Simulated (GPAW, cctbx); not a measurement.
## How far are the atoms of TePd from free atoms?

Question: by how much does bonding change the X-ray structure factors of TePd, how firmly does DFT give the change, and what does a routine refinement make of it?

The structure was built from the NiAs structure type, with a starting volume within about 10 % of a database entry's, and then relaxed; it need not be the stable form. All numbers below are calculated.

## 1. Relax the structure

The density hangs on the geometry, so cell and atoms are relaxed first, with the symmetry held. The cutoff is set higher than for the density because stress converges slowly with plane waves.

Settings: GPAW 26.7.0, PBE, 570 eV, 5×5×3 k-points (along the axes of the calculation cell), Fermi–Dirac width 0.1 eV, BFGS to 0.03 eV/Å.

```text
cell
1.0
     4.149835780    0.000000000    0.000000000
    -2.074917890    3.593863207    0.000000000
     0.000000000    0.000000000    6.240611195
Te Pd
2 2
Direct
0.000000000 0.000000000 0.000000000
0.000000000 0.000000000 0.500000000
0.333333333 0.666666667 0.250000000
0.666666667 0.333333333 0.750000000
```

```console
$ OMP_NUM_THREADS=1 mpirun -n 4 gpaw python run.py > gpaw.log
```

```text
BFGS:    0      -14.613692        0.474755
BFGS:    1      -14.621618        0.451700
BFGS:    2      -14.745413        0.723820
BFGS:    3      -14.782546        0.935924
...
BFGS:    6      -14.903532        0.464927
BFGS:    7      -14.921595        0.147144
BFGS:    8      -14.925184        0.023607
cell  3.7111 3.7111 7.3333  90.00 90.00 120.00
volume 87.466 A^3, largest force 0.000 eV/A, largest stress 0.17 GPa
```

The cell moved far, while the k-mesh and basis were chosen for the start, so the final shape may be somewhat biased.

After 8 steps the volume has changed by -6.0 % and the energy by -0.311 eV; the largest stress left is 0.17 GPa. It took 58 s on 4 cores of Arm Neoverse V1 (shared host), peak memory 0.86 GiB.

Relaxed structure: P6_3/mmc (no. 194), a = 3.7111 Å, b = 3.7111 Å, c = 7.3333 Å, α = 90.00°, β = 90.00°, γ = 120.00°.

```
atom  mult.    x    y    z
 Te1      2    0    0    0
 Pd1      2  1/3  2/3  1/4
```

## 2. The all-electron density

X-rays see the whole electron density, so the PAW density is rebuilt with its core regions. Subtracting spherical free atoms from the same code cancels the cores and leaves the deformation density Δρ, the part due to bonding.

Settings: PBE, 450 eV, 7×7×3 k-points (along the axes of the calculation cell), Fermi–Dirac width 0.1 eV; primitive cell of 4 atoms.

```console
$ OMP_NUM_THREADS=1 mpirun -n 4 gpaw python run.py > gpaw.log
```

```text
|iter:   1|       0s |  -18.005322 | +0.57 |       |
|iter:   2|       0s |  -16.675392 | -1.31 | -0.95 |
|iter:   3|       1s |  -14.895973 | -0.63 | -1.06 |
...
|iter:   7|       3s |  -14.844092c| -5.00 | -3.02 |
|iter:   8|       4s |  -14.844092c| -6.55 | -3.82 |
|iter:   9|       4s |  -14.844090c| -7.70c| -4.57c|
```

```text
grid (40, 40, 72)  electrons 196.000  moved by bonding 0.936 e
deformation density beyond 0.5 A of the nuclei: max 0.092, min -0.252 e/A^3
atom        x       y       z   Voronoi charge  moment
Te1    0.0000  0.0000  0.0000     -0.075       0.00
Te2    0.0000  0.0000  0.5000     -0.075       0.00
Pd3    0.3333  0.6667  0.2500      0.075       0.00
Pd4    0.6667  0.3333  0.7500      0.075       0.00
mean inner potential of superposed free atoms 20.724 V
total magnetic moment 0.000 muB
```

Deformation density in a plane through the shortest contact of the Te atom at the origin, in 0.01 e/Å³ (clipped at ±99); x from -1.6 to 4.4 Å, y from 2.4 down to -2.4 Å:

```text
  0   3   3  -8 -17   .  -4  -5   1   1   0   0   0   1   2   3
 -1   2   3  -1  -8 -11  -4   0   2   1   0   0   0   0  -1  -1
  1   1   2   3   4   3   2   2   2   1   1   1   2   1   0  -2
  2   1   1   2   4   4   2   2   2   2   1   0   2   3   2  -1
  3   1  -1  -2   0   0   0   1   2   0  -5 -12  -8   1   4   1
  4   3  -1  -2   .  -2  -1   3   3  -5  -3   . -17  -7   2   2
  4   4   0   .   .   .   0   4   4 -11   .   .   . -13   0   2
  3   3  -1  -2   .  -2  -1   3   4  -7 -17   .  -3  -6   1   1
  2   1   0   0   0  -2  -1   1   3   0  -7 -11  -5   0   2   1
  2   2   2   4   4   2   1   1   2   3   4   4   2   2   2   1
  2   2   2   3   4   3   2   1   1   2   4   4   2   2   2   2
  2   0  -4 -11  -8   0   3   2  -1  -2   0   0  -1   1   2   1
  1  -6  -4   . -17  -8   3   3   0  -2   .  -1  -1   2   4  -4
```

Atoms in or within 0.15 Å of the plane: Te (0.0, 0.0), Pd (2.8, 0.0) Å. Dots mark points within about 0.45 Å of a nucleus; large values next to them are atomic features.

Te gains most (-0.07 e) and Pd loses most (+0.07 e), which isn't the order of electronegativity: valence and coordination count too, and Voronoi cells cut space at the midplane whatever the atoms' sizes. Such charges fall far short of formal ones, since overlapping free atoms already put density on their neighbours. Along the shortest contact from the Te atom at the map's origin, Te–Pd at 2.82 Å, Δρ is +0.05 e/Å³ at the midpoint: a modest build-up. Point values carry grid noise of about 0.01 e/Å³. The run needed 9 iterations, 9.7 s.

## 3. From the density to structure factors

The Fourier components of Δρ, added to those of the free atoms, give the static X-ray structure factors; the Mott–Bethe relation turns them into the Fourier components V of the potential that fast electrons feel.

```text
static structure factors of the conventional cell: F in electrons, V (Mott-Bethe) in volts
   h  k  l      d  |F| table  |F| free   |F| DFT   change   |V| free  |V| DFT  change %
   0  0  2  3.6667     9.179     9.451     9.757    0.307     1.796    1.580    -12.0
   1  0  0  3.2139    48.938    49.094    49.254    0.160     4.821    4.734     -1.8
   1  0  1  2.9436    67.789    67.643    67.274   -0.369     5.463    5.631      3.1
   1  0  2  2.4169   119.252   119.257   118.953   -0.304     9.411    9.504      1.0
   1  0  3  1.9456    58.672    58.642    58.343   -0.299     4.172    4.232      1.4
   1  1  0  1.8556   141.649   141.652   141.333   -0.319     9.806    9.864      0.6
   0  0  4  1.8333   140.942   140.946   140.614   -0.332     9.697    9.755      0.6
   1  1  2  1.6556     9.098     9.100     9.256    0.157     0.417    0.394     -5.4
   2  0  0  1.6070    40.087    40.081    40.076   -0.005     2.425    2.426      0.0
   1  0  4  1.5925    39.952    39.943    39.964    0.021     2.400    2.397     -0.1
   2  0  1  1.5697    52.988    53.001    52.849   -0.152     3.444    3.464      0.6
   2  0  2  1.4718    97.870    97.871    97.933    0.062     5.918    5.911     -0.1
   2  0  3  1.3428    48.678    48.733    48.847    0.114     2.924    2.913     -0.4
   1  0  5  1.3343    48.502    48.559    48.687    0.128     2.903    2.891     -0.4
```

The largest X-ray change is -0.37 e on 101, 0.5 % of |F|. For electrons V goes as (Z − F)/g², so a change of F counts against Z − F, which is small at low angle and wherever the atoms' terms cancel: |V| of 002 moves by -12.0 % (1.80 to 1.58 V) against +3.2 % in |F|. The last three rows still change by up to 0.13 e; the table stops while the angles are still low. The tabulated Hartree–Fock atoms differ from the free DFT atoms by up to 0.27 e, so the choice of reference atom matters too.

## 4. Which functional?

The same geometry is run with other functionals, to see whether the bonding signal is larger than the spread between approximations. Free atoms are LDA for LDA and PBE otherwise; meta-GGAs and hybrids keep PBE cores. Any other changed setting is in the row's label.

```
                 run  ΔF 101 (e)  ΔF 004 (e)  ΔF 110 (e)  q(Te) (e)  moved (e)   time
                 PBE      -0.369      -0.332      -0.319     -0.075      0.936  9.7 s
                 LDA      -0.369      -0.352      -0.329     -0.063      0.933  9.6 s
                RPBE      -0.357      -0.316      -0.308     -0.078      0.937  9.7 s
              r2SCAN      -0.324      -0.350      -0.328     -0.090      0.885   21 s
          PBE 300 eV      -0.378      -0.338      -0.324     -0.077      0.981  6.8 s
          PBE 650 eV      -0.368      -0.333      -0.320     -0.080      0.937   17 s
           PBE 3×3×1      -0.349      -0.202      -0.386     -0.084      0.907  5.9 s
PBE 150 eV (unsound)      -0.397      -0.431      -0.426     -0.070      0.952  5.4 s
```

At the base's settings ΔF(101) spans -0.369 to -0.324 e, a spread of 12 % of the PBE value; over the three listed reflections the spread is at most 12 %, so sign and size hold across the functionals. The run marked unsound (cutoff far too low) misses ΔF(101) by 0.028 e. Times are from shared hosts.

## 5. Refining ordinary atoms against data with bonding

Routine crystallography fits spherical atoms. To see the bias, intensities are simulated from tabulated atoms plus the DFT change ΔF, so that bonding alone can misfit (5370 reflections of the full sphere, merged to the counts below, to 0.4 Å, 1 % proportional noise plus counting noise, assumed isotropic U as listed, Δρ smeared by the mean U) and refined with cctbx over different ranges.

| range | data | R1 | GooF | U Te1 (true 0.006) | U Pd1 (true 0.0063) | largest shift (Å) | Δρ max, min (e/Å³) |
| --- | --- | --- | --- | --- | --- | --- | --- |
| all data | 312 | 0.0029 | 0.98 | 0.0060 | 0.0063 | 0.0000 | 0.40, -0.31 |
| low resolution, d > 0.84 | 43 | 0.0023 | 1.09 | 0.0059 | 0.0062 | 0.0000 | 0.10, -0.10 |
| high order, d < 0.75 | 256 | 0.0032 | 0.95 | 0.0060 | 0.0063 | 0.0000 | 0.33, -0.27 |
| occupancies free, d > 0.7 | 70 | 0.0021 | 1.04 | 0.0060 | 0.0062 | 0.0000 | 0.16, -0.18 |

With all data GooF is 0.98, so at this noise the bonding hardly shows; the top residual peak lies 1.43 Å from Te and 2.18 Å from Pd. No U is off by more than 3 s.u. at low resolution. Symmetry fixes every coordinate, so the shifts are zero by construction. With Te1 held at 1 and the scale free, the other occupancies refine to Pd1 0.998(0.001), within three s.u. of full.

## 6. Answer

Bonding moves 0.94 e in the primitive cell of TePd and changes the structure factors of the conventional cell in the table above by at most 0.37 e (101, 0.5 %), and among reflections above 2 % of the strongest by up to 3.2 % (002). The shortest bond, Te–Pd, has Δρ = +0.05 e/Å³ at its midpoint. At the base's settings ΔF(101) spans -0.369 to -0.324 e, a spread of 12 % of the PBE value; over the three listed reflections the spread is at most 12 %, so sign and size hold across the functionals. With all data GooF is 0.98, so at this noise the bonding hardly shows. Limits: static density, frozen cores, no spin–orbit coupling.

[Outputs are excerpts: Python notices, other lines and further rows are left out; steps that failed or that the build refused (PBEsol, TPSS) are not shown.]

[Logs are printed without paths, hosts, clocks, repeated set-up lines and the standing remarks that a program may print on its own settings, such as how far it seeks lower states.]
